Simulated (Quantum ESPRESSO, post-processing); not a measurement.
# 2H-MoSSe, 1 layer: a series in the field along the normal, part 4 of 4

Wanted: a table for 2H-MoSSe, 1 layer against the field along the normal, and what can be fitted to it.

Quantum ESPRESSO 7.5; plane-wave DFT, PBE, GBRV ultrasoft pseudopotentials.

So far. Step 2 (Relaxing cell and ions of the reference):  The last row is no step: it is a fresh SCF in the final cell with a new plane-wave basis, +0 meV from the row before. Step 5 (Bands along a path, 0 V/Å): Along this path the valence top lies at K and the conduction bottom at K.

### 7. Self-consistent run, 0.4 V/Å

m9.scf.in

```
&control
  prefix = 'm9.scf'
  outdir = './out'
  pseudo_dir = './pseudo'
  calculation = 'scf'
  tprnfor = .true.
  tefield = .true.
  dipfield = .true.
/
&system
  ibrav = 0
  nat = 3
  ntyp = 3
  ecutwfc = 40
  ecutrho = 200
  occupations = 'smearing'
  smearing = 'fd'
  degauss = 0.002
  edir = 3
  emaxpos = 0.97
  eopreg = 0.04
  eamp = 0.00777876
  nbnd = 19
/
&electrons
  conv_thr = 1e-09
  mixing_beta = 0.4
  electron_maxstep = 120
  mixing_mode = 'plain'
  startingpot = 'file'
/
ATOMIC_SPECIES
  Se  78.9710  se_pbe_v1.uspp.F.UPF
  Mo  95.9500  mo_pbe_v1.uspp.F.UPF
  S   32.0600  s_pbe_v1.4.uspp.F.UPF
CELL_PARAMETERS angstrom
  3.21824305600000 0.00000000000000 0.00000000000000
  -1.60912152800000 2.78708024200000 0.00000000000000
  0.00000000000000 0.00000000000000 20.39307137800000
ATOMIC_POSITIONS crystal
  Se  0.333333333300 0.666666666700 0.420951816100
  Mo  0.000000000000 0.000000000000 0.504718729100
  S   0.333333333300 0.666666666700 0.579816111300
K_POINTS automatic
  12 12 1 0 0 0
```

Command:

```bash
> cp -r out/m0.scf.save out/m9.scf.save
> OMP_NUM_THREADS=1 mpirun -n 4 pw.x -nk 4 -in m9.scf.in > m9.scf.out
```

Log:

```text
[banner, memory and clock lines left out]
Program PWSCF v.7.5 starts
[...]
number of electrons       =        26.00
     number of Kohn-Sham states=           19
     kinetic-energy cutoff     =      40.0000  Ry
     charge density cutoff     =     200.0000  Ry
[...]
number of k points=    74  Fermi-Dirac smearing, width (Ry)=  0.0020
[...]
Dense  grid:    59063 G-vectors     FFT dimensions: (  27,  27, 180)
[...]
The initial density is read from file :
[...]
negative rho (up, down):  2.804E-03 0.000E+00
[...]
Starting wfcs are   21 randomized atomic wfcs
[...]
negative rho (up, down):  2.768E-03 0.000E+00
[...]
estimated scf accuracy    <       0.15590383 Ry
[...]
negative rho (up, down):  2.800E-03 0.000E+00
[...]
estimated scf accuracy    <       2.18294407 Ry
[...]
negative rho (up, down):  2.779E-03 0.000E+00
[...]
estimated scf accuracy    <       0.00604397 Ry
[...]
negative rho (up, down):  2.780E-03 0.000E+00
[...]
estimated scf accuracy    <       0.00014616 Ry
[...]
negative rho (up, down):  2.787E-03 0.000E+00
[...]
estimated scf accuracy    <       0.00003783 Ry
[...]
negative rho (up, down):  2.790E-03 0.000E+00
[...]
estimated scf accuracy    <       0.00000479 Ry
[...]
negative rho (up, down):  2.791E-03 0.000E+00
[...]
estimated scf accuracy    <       0.00000040 Ry
[...]
negative rho (up, down):  2.791E-03 0.000E+00
[...]
estimated scf accuracy    <       0.00000026 Ry
[...]
negative rho (up, down):  2.792E-03 0.000E+00
[...]
estimated scf accuracy    <       0.00000001 Ry
[...]
negative rho (up, down):  2.792E-03 0.000E+00
[...]
estimated scf accuracy    <          2.4E-09 Ry
[...]
negative rho (up, down):  2.791E-03 0.000E+00
[...]
Computed dipole along edir(3) :
        Dipole                0.1296 Ry au,          0.3295 Debye
        Dipole field          0.0013 Ry au,
        E field amplitude [Ha a.u.]:  7.7788E-03
        Potential amp.        0.4779 Ry
        Total length         36.9958 bohr
[...]
the Fermi energy is     0.0916 ev
!    total energy              =    -207.21088758 Ry
     estimated scf accuracy    <          2.5E-10 Ry
     smearing contrib. (-TS)   =      -0.00000000 Ry
     internal energy E=F+TS    =    -207.21088758 Ry
[...]
one-electron contribution =   -1107.92107808 Ry
     hartree contribution      =     554.71048197 Ry
     xc contribution           =     -57.57530409 Ry
     ewald contribution        =     403.57685813 Ry
     electric field correction =      -0.00184552 Ry
     convergence has been achieved in  11 iterations
     negative rho (up, down):  2.791E-03 0.000E+00
[...]
Total force =     0.006930     Total SCF correction =     0.000108
[...]
```

The job ended after 49 s (4 MPI ranks of Arm Neoverse V1, shared host; peak memory 0.43 GiB).

This step gave:

| Quantity | Value |
| --- | --- |
| free energy | -2819.2477 eV |
| Fermi energy | 0.0916 eV |
| dipole along the normal | 0.06860 e·Å |
| valence top, on the run's zero | -0.6372 eV |
| conduction bottom, on the run's zero | 1.032 eV |
| gap by band count | 1.669 eV |

### 8. Self-consistent run, -0.4 V/Å

m10.scf.in, as its differences from the input of step 7:

```diff
@@ -1,3 +1,3 @@
 &control
-  prefix = 'm9.scf'
+  prefix = 'm10.scf'
   outdir = './out'
@@ -21,3 +21,3 @@
   eopreg = 0.04
-  eamp = 0.00777876
+  eamp = -0.00777876
   nbnd = 19
```

Command:

```bash
> cp -r out/m0.scf.save out/m10.scf.save
> OMP_NUM_THREADS=1 mpirun -n 4 pw.x -nk 4 -in m10.scf.in > m10.scf.out
```

Log:

```text
[banner, memory and clock lines left out]
Program PWSCF v.7.5 starts
[...]
number of electrons       =        26.00
     number of Kohn-Sham states=           19
     kinetic-energy cutoff     =      40.0000  Ry
     charge density cutoff     =     200.0000  Ry
[...]
number of k points=    74  Fermi-Dirac smearing, width (Ry)=  0.0020
[...]
Dense  grid:    59063 G-vectors     FFT dimensions: (  27,  27, 180)
[...]
The initial density is read from file :
[...]
negative rho (up, down):  2.804E-03 0.000E+00
[...]
Starting wfcs are   21 randomized atomic wfcs
[...]
negative rho (up, down):  2.779E-03 0.000E+00
[...]
estimated scf accuracy    <       0.15409618 Ry
[...]
negative rho (up, down):  2.763E-03 0.000E+00
[...]
estimated scf accuracy    <       2.15596969 Ry
[...]
negative rho (up, down):  2.754E-03 0.000E+00
[...]
estimated scf accuracy    <       0.00284420 Ry
[...]
negative rho (up, down):  2.765E-03 0.000E+00
[...]
estimated scf accuracy    <       0.00034030 Ry
[...]
negative rho (up, down):  2.778E-03 0.000E+00
[...]
estimated scf accuracy    <       0.00004256 Ry
[...]
negative rho (up, down):  2.785E-03 0.000E+00
[...]
estimated scf accuracy    <       0.00000354 Ry
[...]
negative rho (up, down):  2.786E-03 0.000E+00
[...]
estimated scf accuracy    <       0.00000118 Ry
[...]
negative rho (up, down):  2.788E-03 0.000E+00
[...]
estimated scf accuracy    <       0.00000008 Ry
[...]
negative rho (up, down):  2.788E-03 0.000E+00
[...]
estimated scf accuracy    <          6.8E-09 Ry
[...]
negative rho (up, down):  2.789E-03 0.000E+00
[...]
Computed dipole along edir(3) :
        Dipole               -0.2723 Ry au,         -0.6922 Debye
        Dipole field         -0.0028 Ry au,
        E field amplitude [Ha a.u.]: -7.7788E-03
        Potential amp.       -0.3704 Ry
        Total length         36.9958 bohr
[...]
the Fermi energy is    -0.0170 ev
!    total energy              =    -207.21311117 Ry
     estimated scf accuracy    <          2.7E-10 Ry
     smearing contrib. (-TS)   =      -0.00000000 Ry
     internal energy E=F+TS    =    -207.21311117 Ry
[...]
one-electron contribution =   -1108.05809545 Ry
     hartree contribution      =     554.84828095 Ry
     xc contribution           =     -57.57667294 Ry
     ewald contribution        =     403.57685813 Ry
     electric field correction =      -0.00348187 Ry
     convergence has been achieved in  10 iterations
     negative rho (up, down):  2.789E-03 0.000E+00
[...]
Total force =     0.007169     Total SCF correction =     0.000062
[...]
```

It took 46 s on 4 MPI ranks; peak memory 0.57 GiB.

Numbers from this step:

* free energy: -2819.2780 eV
* Fermi energy: -0.017 eV
* dipole along the normal: -0.1441 e·Å
* valence top, on the run's zero: -0.7114 eV
* conduction bottom, on the run's zero: 0.9533 eV
* gap by band count: 1.665 eV

### 9. The series side by side

The series in one table, energies over the lowest:

| the field along the normal | dipole (e Å) | gap along the path (eV) | upper vacuum line at the top atoms, over the zero (eV) | lower vacuum line at the bottom atoms, over the zero (eV) | energy (eV) |
| --- | --- | --- | --- | --- | --- |
| -0.4 V/Å | -0.1441 | 1.665 | 6.406 | 4.795 | 0.0000 |
| -0.3 V/Å | -0.1176 | 1.665 | 6.305 | 4.905 | 0.0131 |
| -0.2 V/Å | -0.09094 | 1.666 | 6.203 | 5.016 | 0.0235 |
| -0.1 V/Å | -0.06439 | 1.666 | 6.104 | 5.129 | 0.0313 |
| -0.05 V/Å | -0.05115 | 1.666 | 6.055 | 5.185 | 0.0342 |
| 0 V/Å | -0.03781 | 1.667 | 6.005 | 5.242 | 0.0364 |
| 0.05 V/Å | -0.02455 | 1.667 | 5.957 | 5.3 | 0.0380 |
| 0.1 V/Å | -0.01124 | 1.667 | 5.908 | 5.358 | 0.0388 |
| 0.2 V/Å | 0.01526 | 1.668 | 5.813 | 5.473 | 0.0386 |
| 0.3 V/Å | 0.04195 | 1.668 | 5.718 | 5.592 | 0.0358 |
| 0.4 V/Å | 0.0686 | 1.669 | 5.624 | 5.712 | 0.0303 |

### 10. A check by hand

4πα/A = 180.95 × 0.2658 e Å²/V / 8.970 Å² = 5.36 Å.

In linear response the energy changes by −(p₀ + p)E/2: at 0.2 V/Å, −(-0.0378 + 0.0153) × 0.2/2 = 0.0023 eV; the runs give 0.0023 eV.

### 11. What came out

| Quantity | Value |
| --- | --- |
| 4πα/A from the weak fields | 5.36 Å |
| gap along the path, at -0.4 V/Å and at 0.4 V/Å | 1.66, 1.67 eV |
| upper vacuum line at the top atoms, over the zero, at -0.4 V/Å and at 0.4 V/Å | 6.41, 5.62 eV |
| lower vacuum line at the bottom atoms, over the zero, at -0.4 V/Å and at 0.4 V/Å | 4.80, 5.71 eV |

The series holds 11 members; 4πα/A from the weak fields: 5.36 Å (PBE, GBRV ultrasoft). The strongest fields leave the weak-field line by 0.1 % of the induced dipole. From -0.4 V/Å to 0.4 V/Å the gap along the path stays within 0.004 eV. From -0.4 V/Å to 0.4 V/Å the upper vacuum line at the top atoms, over the zero falls from 6.41 to 5.62 eV. From -0.4 V/Å to 0.4 V/Å the lower vacuum line at the bottom atoms, over the zero rises from 4.80 to 5.71 eV. Ions are held; semilocal gaps are too small; in strong fields empty levels can belong to the vacuum.

[Logs are printed without paths, hosts, clocks, repeated set-up lines and the standing remarks that a program may print on its own settings, such as how far it seeks lower states.]

[Hosts, paths, dates, database ids (printed as entryN), source tags and the programs' standing remarks are cut or masked in the printed files.]

[Maps of the electrostatic potential energy from the unnamed code leave out the sawtooth potential of an applied field or a dipole correction, so their vacuum need not be flat; planar profiles and work functions include it.]
